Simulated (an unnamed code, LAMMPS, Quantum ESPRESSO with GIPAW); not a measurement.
# From local structure to NMR parameters in P4Si3Ca2Na4O20

The model is a phosphosilicate glass of 33 atoms, P4Si3Ca2Na4O20, relaxed by DFT.

```csv
atom,surroundings,further,mean bond (Å),bridge angle (°)
P1,Q2,"next 1 P, 1 Si",1.564,128
P2,Q1,next 1 P,1.566,128
P3,Q3,"next 1 P, 2 Si",1.551,142
P4,Q2,"next 1 P, 1 Si",1.560,132
Na10,Na[6],-,2.496,-
Na11,Na[4],-,2.417,-
Na12,Na[4],-,2.434,-
Na13,Na[6],-,2.454,-
O14,non-bridging P-O,near 1 Ca,1.502,-
O15,bridging P-O-Si,-,1.610,167
O16,non-bridging Si-O,"near 2 Ca, 1 Na",1.614,-
O17,non-bridging P-O,near 2 Na,1.509,-
O18,bridging P-O-P,near 1 Ca,1.635,127
O19,non-bridging P-O,"near 1 Ca, 1 Na",1.533,-
O20,non-bridging P-O,"near 1 Ca, 1 Na",1.506,-
O21,bridging P-O-Si,-,1.644,128
O22,non-bridging Si-O,"near 1 Ca, 1 Na",1.589,-
O23,bridging P-O-P,near 1 Na,1.652,128
O24,bridging Si-O-Si,-,1.659,135
O25,bridging P-O-Si,near 1 Na,1.637,135
O26,non-bridging Si-O,near 2 Na,1.568,-
O27,non-bridging P-O,"near 1 Ca, 1 Na",1.526,-
O28,non-bridging P-O,"near 1 Ca, 2 Na",1.507,-
O29,bridging Si-O-Si,near 1 Na,1.681,124
O30,non-bridging P-O,near 3 Na,1.530,-
O31,non-bridging Si-O,"near 1 Ca, 1 Na",1.594,-
O32,bridging P-O-Si,near 1 Na,1.655,132
O33,non-bridging P-O,"near 1 Ca, 1 Na",1.506,-
```

**Question.** What NMR parameters does DFT with PBE give for these sites (GIPAW shieldings, PAW field gradients)?

Shifts follow from reference lines fitted to measured solids with this functional and these files. 23Na: δ = (558.5 − σ) / 1.367, zero at aqueous Na+, fitted to 5 measured sites in Na2S, Na2Si2O5, NaCl, NaF and NaOH, with a scatter of 2.9 ppm (standard error over the points kept); 31P: δ = (280.8 − σ) / 1.327, zero at 85 % H3PO4, fitted to 6 measured sites in AlPO4, BPO4, CaHPO4·2H2O, GaPO4, Li3PO4 and NH4H2PO4, with a scatter of 0.93 ppm (standard error over the points kept). Those crystals were relaxed in atoms and cell by the unnamed code on the PAW set used for this model (soft_1). The σ that goes into the lines is σ_iso plus the shape term of a spherical sample, 7.2 ppm here. No line is used for 43Ca: fewer than four measured compounds were at hand. Of the shifts, all of 23Na (fitted from 7.17 to 49.8 ppm) and some of 31P (fitted from -29.55 to 10.8 ppm) lie beyond the fitted range, where the error can exceed the scatter.

σ_iso holds no macroscopic shape term. C_Q is for 17O and 23Na.

```csv
atom,σ_iso (ppm),span (ppm),δ_iso (ppm),C_Q (MHz),η_Q
P1,292.1,228.3,-14.0,-,-
P2,278.2,168.4,-3.5,-,-
P3,313.6,173.5,-30.2,-,-
P4,296.9,229.4,-17.6,-,-
Na10,549.5,28.1,1.3,-2.21,0.73
Na11,550.7,43.4,0.4,-5.61,0.18
Na12,559.3,44.4,-5.9,-4.61,0.32
Na13,544.9,27.5,4.7,3.18,0.65
O14,122.1,135.3,-,-5.49,0.12
O15,167.2,91.6,-,-8.68,0.10
O16,135.9,94.8,-,-3.60,0.16
O17,171.9,84.7,-,-5.35,0.16
O18,109.9,100.4,-,-8.17,0.70
O19,125.2,122.1,-,-5.41,0.22
O20,127.5,106.5,-,-5.50,0.23
O21,143.5,99.7,-,-7.30,0.50
O22,160.3,119.2,-,-3.28,0.46
O23,113.1,106.2,-,-8.30,0.60
O24,197.7,73.7,-,-6.22,0.30
O25,143.3,105.8,-,-7.11,0.34
O26,211.2,70.1,-,-2.98,0.80
O27,112.1,58.9,-,-5.07,0.23
O28,147.3,86.0,-,-5.49,0.05
O29,188.9,62.3,-,-5.60,0.63
O30,159.1,89.8,-,-5.45,0.14
O31,118.1,149.1,-,-3.23,0.10
O32,156.0,91.5,-,-7.45,0.45
O33,145.4,73.7,-,-5.56,0.23
```

Non-bridging oxygens have smaller couplings than bridging ones (mean P_Q 4.8 against 7.6 MHz), as their bonds to the modifiers are more ionic. The mean 31P shift falls with the number of bridging anions, by 12 to 14 ppm per bridge from Q1 to Q3, the order on which Qn assignments rest, though with so few atoms angles weigh in as well. A cell this small, quenched at 20 K/ps, samples local units but gives no reliable shares of them. Strain and the lack of motion tend to raise the couplings of tetrahedral and modifier sites above measured ones. In tests on four oxide crystals this set-up gave field gradients 4 to 9 % above those of a second PAW code at oxygen, and 6 % below at Al in corundum. Semilocal functionals place the empty d states of Ca too low, which deshields neighbouring O and F too much. The k mesh (2×2×2, shifted) is coarse and was not converged for this cell.

Measured cost of this study's runs, whether or not they are used above (PBE, Na4Ca2Si3P4O20, 33 atoms, k-mesh 2×2×2), on shared hosts:

| program | run | cutoff | hardware | wall time |
| --- | --- | --- | --- | --- |
| unnamed code | SCF and fields at the nuclei | 420 eV | 4 threads of Intel Xeon 6975P-C (Granite Rapids) | 7.8 s |

Each time is that of one step. Some steps read the files of earlier runs, which need not all be listed here.

[Logs are printed without paths, hosts, clocks, repeated set-up lines and the standing remarks that a program may print on its own settings, such as how far it seeks lower states.]

[Hosts, paths, dates, database ids (printed as entryN), source tags and the programs' standing remarks are cut or masked in the printed files.]

[Where a shifted k mesh is named, it is that of the shielding runs; field gradients and relaxations by the unnamed code can have run on the unshifted mesh.]

[This study's Quantum ESPRESSO runs used a patched development version (8.0dev).]
